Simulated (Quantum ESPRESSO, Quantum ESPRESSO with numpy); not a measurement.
# CdSiN2 (invented, alpha-NaFeO2 type): Seebeck coefficient, 600 K against p-type doping, fitted and tested on a withheld row

System: CdSiN2 (invented, alpha-NaFeO2 type), 1 Cd, 1 Si and 2 N in the cell, space group R-3m. Cell as run: a = 5.803, b = 5.803, c = 5.803 Å, angles 29.2, 29.2, 29.2°, 4 atoms. From the study “Band extrema and thermoelectric coefficients of CdSiN2 (invented, alpha-NaFeO2 type)”.

Method: DFT PBE, scalar-relativistic, plane waves, GBRV ultrasoft pseudopotentials (Quantum ESPRESSO 7.5). Settings shared by all rows: cutoff 45 Ry. Semilocal functionals usually give gaps that are too small, and light masses that are too light along with them. Spin–orbit coupling is left out, which can shift and split bands of the heavier elements. The structure was built on a prototype and is not known to exist; its stability against other structures was not tested.

Mean of the diagonal.

Computed values, one withheld:

```csv
p-type doping (cm⁻³),"Seebeck coefficient, 600 K (μV/K)"
1.000e17,894.9
1.000e18,716.0
3.000e18,621.5
1.000e19,?
3.000e19,423.9
1.000e20,322.2
3.000e20,232.9
1.000e21,146.0
```

**Question.** What Seebeck coefficient, 600 K should the row at p-type doping = 1.000e19 cm⁻³ hold? Fit a suitable law to the other rows.

**Law.** For a non-degenerate semiconductor the Seebeck coefficient moves by (k/e) ln 10 = 198 μV/K for each decade of carriers, a straight line in log10 n. Only rows with |S| over 200 μV/K (a picked bound, near the onset of degeneracy) and past any maximum of |S| are used. In symbols, S = c0 + c1 log10 n, with Seebeck coefficient, 600 K in μV/K.

**Fit.** Least squares on 6 rows: the means are 18.9052 for log10 n and 535.233 for the value; the sums about the means are Sxx = 8.62863 and Sxy = -1657.9. So c1 = Sxy/Sxx = -192.14 and c0 = 535.233 − c1 × 18.9052 = 4167.67.

```csv
p-type doping (cm⁻³),log10 n,computed,fit,computed − fit
1.000e17,17,894.9,901.29,-6.39
1.000e18,18,716.0,709.15,6.85
3.000e18,18.477,621.5,617.50,4.00
3.000e19,19.477,423.9,425.36,-1.46
1.000e20,20,322.2,324.87,-2.67
3.000e20,20.477,232.9,233.22,-0.32
```

The slope is -192 μV/K a decade, 97 % of the non-degenerate 198.

**Prediction.** At p-type doping = 1.000e19 cm⁻³, log10 n = 19, so the law predicts 517.01 μV/K. The computed value is 518.0 μV/K, 0.99 above the prediction (0.2 % of it). The row lies between fitted rows, so this is an interpolation. The miss is smaller than the rms residual of the fit, 4.34.

Wall times in the study that this comes from, which may hold more runs than are used here (Quantum ESPRESSO's pw.x, PBE, CdSiN2, 4 atoms, cutoff 45 Ry), all on 4 MPI ranks of Arm Neoverse V2, shared host:

| run | k-mesh | dense mesh | runs | wall time |
| --- | --- | --- | --- | --- |
| SCF | 9×9×9 | – | 1 | 23 s |
| cell relaxation | 12×12×12 | – | 1 | 7.9 min |
| SCF | 12×12×12 | – | 1 | 69 s |
| states at fixed density | 12×12×12 | 12×12×12 | 1 | 58 s |
| bands at fixed density | – | – | 4 | 18 to 67 s each |

Each time is that of one step. Some steps read the files of earlier runs, which need not all be listed here.

[Launcher and loader lines and one remark on files are left out of these logs.]

[Logs are printed without paths, hosts, clocks, repeated set-up lines and the standing remarks that a program may print on its own settings, such as how far it seeks lower states.]

[Hosts, paths, dates, database ids (printed as entryN), source tags and the programs' standing remarks are cut or masked in the printed files.]
